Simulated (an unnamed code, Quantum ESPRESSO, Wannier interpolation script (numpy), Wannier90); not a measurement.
## honeycomb GaSb sheet capped with Cl on both sides: topological class of the filled bands

Do the filled bands of honeycomb GaSb sheet capped with Cl on both sides carry a topological index?

Main program and level: unnamed code; PBE, plane waves, spinors with spin–orbit coupling.

### Step 1. Set-up

The cell holds 4 atoms: 1 Ga, 1 Sb and 2 Cl. Its edges and angles: a = 4.620 Å, b = 4.620 Å, c = 18.250 Å, α = 90.0°, β = 90.0°, γ = 120.0°. own sheet built from covalent radii, 13 A of vacuum; start for a relaxation. Vacuum lies along c.

 

### Step 2. Coarse relaxation

The built sheet is only a guess, so atoms and in-plane cell are relaxed first, cheaply: no spin–orbit coupling and a coarse mesh. The height of the cell is held.

Contents of input.yaml:

```yaml
crystal:
  lattice:
    - [4.619559, 0.0, 0.0]
    - [-2.309779, 4.000655, 0.0]
    - [0.0, 0.0, 18.25]
  atoms:
    - { symbol: Ga, position: [0.33333333, 0.66666667, 0.51876712] }
    - { symbol: Sb, position: [0.66666667, 0.33333333, 0.48589041] }
    - { symbol: Cl, position: [0.33333333, 0.66666667, 0.64150685] }
    - { symbol: Cl, position: [0.66666667, 0.33333333, 0.35383562] }
kpoints:
  mp_grid: { grid: [4, 4, 1] }
scf:
  occupations: { method: fermi_dirac, width: 0.05 }
  max_iter: 100
  lower_state_search: "off"
hamiltonian:
  xc: pbe
  pseudopotentials: { kind: paw, paw: { folder: soft_1 } }
relax:
  adjacent_minimum: "off"
  f_tol: 0.05
  max_steps: 40
  cell: { fix: [c, alpha, beta] }
```

On the command line:

```bash
$ dft run input.yaml --threads 4 --pin off --max-ram 10240MiB --backend cpu --events-out ev --progress --plain --runs-dir out
```

Numbers of over 12 decimals in the logs are rounded to 6 here.

The program printed:

```text
Engine: dft, aarch64-unknown-linux-gnu
Pseudopotentials: kind: paw
Pseudopotential: Ga, paw, valence charge 13, recommended cutoff 420 eV (normal), soft_1/Ga.paw
Pseudopotential: Sb, paw, valence charge 15, recommended cutoff 420 eV (normal), soft_1/Sb.paw
Pseudopotential: Cl, paw, valence charge 7, recommended cutoff 420 eV (normal), soft_1/Cl.paw
Functional definition: PBE
[...]
cell:  # Å, volume = 326.7757 Å³
    - [4.547033, -2.8414302682863626e-7, 0]
    - [-2.273516, 3.937846, 0]
    - [0, 0, 18.25]
  atoms:
    - { symbol: Ga, position: [0.333333, 0.666667, 0.522145] }
    - { symbol: Sb, position: [0.666667, 0.333333, 0.482833] }
    - { symbol: Cl, position: [0.333333, 0.666667, 0.641696] }
    - { symbol: Cl, position: [0.666667, 0.333333, 0.353326] }
[key lines of the parts left out:]
SCF converged after 6 iterations
Free energy (F): -12428.927164 eV
Fermi energy:    -2.525116 eV
P = ⅓ Tr σ = -0.0078 GPa (-0.078 kbar)
```

Wall time 8.4 s (4 threads of Arm Neoverse V2, shared host); peak memory 0.53 GiB; 22 s of CPU time.

The steps of the relaxation:

```
step  energy less that of the first step (eV)  largest force component (eV/Å)  pressure (GPa)  volume (Å³)
   1                                   0.0000                          0.6744           -0.40       337.28
   2                                  -0.0162                          0.4245           -0.34       333.35
   3                                  -0.0312                          0.4089            0.10       333.35
   4                                  -0.0392                          0.0181           -0.10       331.60
   5                                  -0.0405                          0.0233           -0.06       329.42
   6                                  -0.0414                          0.0017           -0.01       326.78
  7*                                  -0.0410                          0.0015           -0.01       326.78
```

Relaxation steps marked * repeat the geometry before them on a plane-wave basis chosen anew for their cell, so energy and pressure can jump there.

Forces are held to the 6 operations that the run works with; a distortion that breaks them can't arise in this run.

```
cell as run  before  after  change
      a (Å)   4.620  4.547  -1.6 %
      b (Å)   4.620  4.547  -1.6 %
```

The atoms that moved most (Å, along periodic axes as changes of fractional coordinates times the final cell, across vacuum about the mean position):

```
atom     dx     dy      dz  length
 Ga1  0.000  0.000   0.062   0.062
 Sb2  0.000  0.000  -0.056   0.056
 Cl4  0.000  0.000  -0.009   0.009
```

### Step 3. Relaxation

A finer mesh and a tighter force limit carry the relaxation on; a new start also renews the basis for the changed cell.

input.yaml, the sections that differ from step 2:

```yaml
crystal:
  lattice:
    - [4.5470331351, -2.841e-07, 0.0]
    - [-2.2735163215, 3.9378463489, 0.0]
    - [0.0, 0.0, 18.25]
  atoms:
    - { symbol: Ga, position: [0.3333333333, 0.6666666667, 0.5221449359] }
    - { symbol: Sb, position: [0.6666666667, 0.3333333333, 0.4828326258] }
    - { symbol: Cl, position: [0.3333333333, 0.6666666667, 0.6416961512] }
    - { symbol: Cl, position: [0.6666666667, 0.3333333333, 0.3533262871] }
kpoints:
  mp_grid: { grid: [6, 6, 1] }
relax:
  adjacent_minimum: "off"
  f_tol: 0.01
  max_steps: 60
  cell: { fix: [c, alpha, beta] }
# scf, hamiltonian: as in step 2
```

The program printed:

```text
[...]
Crystal: 4 atoms, lattice volume = 326.776 Å³
Basis set: ecut = 420 eV, 6403 PW (Γ), exchange–correlation on 64×64×250 points (8 copies of the dense FFT grid, shifted against one another)
Bands: 26, of which v1, the nominal top of the filled ones, is band 21 counted from 1 (20 counted from 0)
Symmetry: 6 space group operations
[...]
k-points: 7 of 36 (time reversal used)
[...]
--- Relaxed structure (3 steps of the walk, 2 accepted, 1 SCFs on fresh bases) ---
[...]
cell:  # Å, volume = 326.0806 Å³
    - [4.542194, -2.838047059799702e-7, 0]
    - [-2.271097, 3.933656, 0]
    - [0, 0, 18.25]
  atoms:
    - { symbol: Ga, position: [0.333333, 0.666667, 0.522271] }
    - { symbol: Sb, position: [0.666667, 0.333333, 0.482668] }
    - { symbol: Cl, position: [0.333333, 0.666667, 0.641827] }
    - { symbol: Cl, position: [0.666667, 0.333333, 0.353234] }
[key lines of the parts left out:]
SCF converged after 6 iterations
Free energy (F): -12429.001741 eV
Fermi energy:    -2.512281 eV
P = ⅓ Tr σ = -0.0114 GPa (-0.114 kbar)
```

The job ended after 5.1 s (4 threads; peak memory 0.57 GiB).

The steps of the relaxation:

```
step  energy less that of the first step (eV)  largest force component (eV/Å)  pressure (GPa)  volume (Å³)
   1                                   0.0000                          0.0195           -0.02       326.78
   2                                   0.0000                          0.0305           -0.04       325.80
   3                                  -0.0002                          0.0065           -0.01       326.08
  4*                                  -0.0002                          0.0065           -0.01       326.08
```

Relaxation steps marked * repeat the geometry before them on a plane-wave basis chosen anew for their cell, so energy and pressure can jump there. Relaxation step 2 was tried and not accepted.

The run keeps the 6 symmetry operations that it works with, so distortions that break them were not tested.

```
cell as run  before  after  change
      a (Å)   4.547  4.542  -0.1 %
      b (Å)   4.547  4.542  -0.1 %
```

The relaxed structure:

```xyz
4
Lattice="4.5422 0.0000 0.0000 -2.2711 3.9337 0.0000 0.0000 0.0000 18.2500" Properties=species:S:1:pos:R:3
Ga    0.0000    2.6224    9.5315
Sb    2.2711    1.3112    8.8087
Cl    0.0000    2.6224   11.7133
Cl    2.2711    1.3112    6.4465
```

### Step 4. The state with spin–orbit coupling, the unnamed code

Spin–orbit coupling can change the order of the bands, so the run uses two-component states.

Contents of input.yaml:

```yaml
crystal:
  lattice:
    - [4.5421944818, -2.838e-07, 0.0]
    - [-2.2710969951, 3.9336559521, 0.0]
    - [0.0, 0.0, 18.25]
  atoms:
    - { symbol: Ga, position: [0.3333333333, 0.6666666667, 0.5222712472] }
    - { symbol: Sb, position: [0.6666666667, 0.3333333333, 0.4826676495] }
    - { symbol: Cl, position: [0.3333333333, 0.6666666667, 0.6418266495] }
    - { symbol: Cl, position: [0.6666666667, 0.3333333333, 0.3532344539] }
kpoints:
  mp_grid: { grid: [5, 5, 1] }
  band_path:
    path:
      - [0.0, 0.0, 0.0]
      - [0.5, 0.0, 0.0]
      - [0.3333333333, 0.3333333333, 0.0]
      - [0.0, 0.0, 0.0]
    npoints: 15
scf:
  occupations: { method: fermi_dirac, width: 0.05 }
  n_extra_bands: 12
  max_iter: 120
  lower_state_search: "off"
hamiltonian:
  xc: pbe
  pseudopotentials: { kind: paw_fr, paw: { folder: soft_1 } }
magnetization:
  noncollinear: true
  spin_orbit: true
output:
  write_bands: true
  eigenvalues: true
checkpoint:
  write: ck
```

The program printed:

```text
[...]
non-collinear run that drives no moment, with spin-orbit: no starting moment large enough to seed its density (crystal.atoms[].spin), no starting occupations that ask for one, no magnetisation constraint and no magnetic field, so the semilocal B_xc is pinned to zero
Crystal: 4 atoms, lattice volume = 326.081 Å³
Basis set: ecut = 420 eV, 6403 PW (Γ)
[...]
k-point 0: bands = [... 38 lower, -2.8854, -2.8854, -2.4990, -2.4990, -2.3628, -2.3628, -0.7578, -0.7578, ... 8 higher]
  k-point 1: bands = [... 38 lower, -4.0967, -4.0728, -3.0172, -3.0065, -0.9113, -0.8188, -0.5244, -0.4878, ... 8 higher]
  k-point 2: bands = [... 38 lower, -4.5941, -4.5936, -3.3535, -3.3517, -0.9664, -0.9526, -0.0856, -0.0743, ... 8 higher]
  k-point 4: bands = [... 38 lower, -4.6482, -4.6032, -3.9000, -3.8189, -0.0031, 0.0844, 0.5292, 0.7037, ... 8 higher]
[key lines of the parts left out:]
SCF converged after 9 iterations
Magnetization: |M| = 0.0000 μB,  M = (+0.0000, +0.0000, +0.0000) μB
Free energy (F): -12431.490853 eV
Fermi energy:    -2.430842 eV
```

Wall time 33 s (4 threads); peak memory 1.5 GiB; 2 min of CPU time.

Read from the output:

| Item | Value |
| --- | --- |
| Fermi energy | -2.431 eV |
| gap, the smaller of mesh and path | 0.136 eV |

The run, held to time reversal, converged; its Fermi energy lies at -2.43 eV on this program's zero.

### Step 5. Topological invariants

The run restarts from the converged density, follows the filled states over planes of the zone, and reads parities where the symmetry of the state allows it.

Edit input.yaml of step 4 so:

```diff
@@ -12,9 +12,2 @@
   mp_grid: { grid: [5, 5, 1] }
-  band_path:
-    path:
-      - [0.0, 0.0, 0.0]
-      - [0.5, 0.0, 0.0]
-      - [0.3333333333, 0.3333333333, 0.0]
-      - [0.0, 0.0, 0.0]
-    npoints: 15
 scf:
@@ -30,6 +23,5 @@
   spin_orbit: true
+checkpoint:
+  read: ck
 output:
-  write_bands: true
-  eigenvalues: true
-checkpoint:
-  write: ck
+  topological_invariants: true
```

The program printed:

```text
[...]
Crystal: 4 atoms, lattice volume = 326.081 Å³
Basis set: ecut = 420 eV, 6403 PW (Γ)
Bands: 54, of which v1, the nominal top of the filled ones, is band 42 counted from 1 (41 counted from 0)
Symmetry: 6 space group operations + 6 with time reversal
[...]
k-points: 5 of 25 (time reversal used)
[...]
--- Topological invariants of the lowest 42 bands, as many as the electrons (of this functional, at the state reached) ---
  two sampled axes: the sheet's index is ν = 0
  bands 42 and 43 are separated throughout the plane, as estimated from the states at the SCF's k-points
  smallest direct gap kept (no minimum is searched for): 0.1362 eV, known to 3.9e-4 eV, at k = (0.0000, 0.0000, 0.0000) in reciprocal vectors
  plane       ν
  k3 = 0      0
[key lines of the parts left out:]
Converged-ψ floor refinement (derivative, response, wavefunction or occupation consumer): ⟨swp⟩=7.0  Hψ=2102  notcnv=0
SCF converged after 3 iterations
Magnetization: |M| = 0.0000 μB,  M = (+0.0000, +0.0000, +0.0000) μB
Free energy (F): -12431.490853 eV
Fermi energy:    -2.430814 eV
```

Run time: 25 s. Hardware: 4 threads; peak memory 1.4 GiB; 87 s of CPU time.

Planes of the zone:

```
normal   place  result
    b3  centre   ν = 0
```

The Z₂ index is 0: no edge states are protected by time reversal.

### Step 6. What came out

- direct gap between filled and empty bands: open
- Z₂ index of the sheet: 0

In words: The Z₂ index is 0: no edge states are protected by time reversal.

[Logs and program files are shortened in this print: banners, set-up blocks, solver, clock and traceback lines can be left out without a mark of their own.]

[Logs are printed without paths, hosts, clocks, repeated set-up lines and the standing remarks that a program may print on its own settings, such as how far it seeks lower states.]

[Hosts, paths, dates, database ids (printed as entryN), source tags and the programs' standing remarks are cut or masked in the printed files.]

[Where a cell is said to come from a database of computed structures, the database is the Materials Project.]

[Lattice constants of own cells that a recipe calls measured were typed without a cited source.]

[This study's Quantum ESPRESSO runs used version 7.5.]
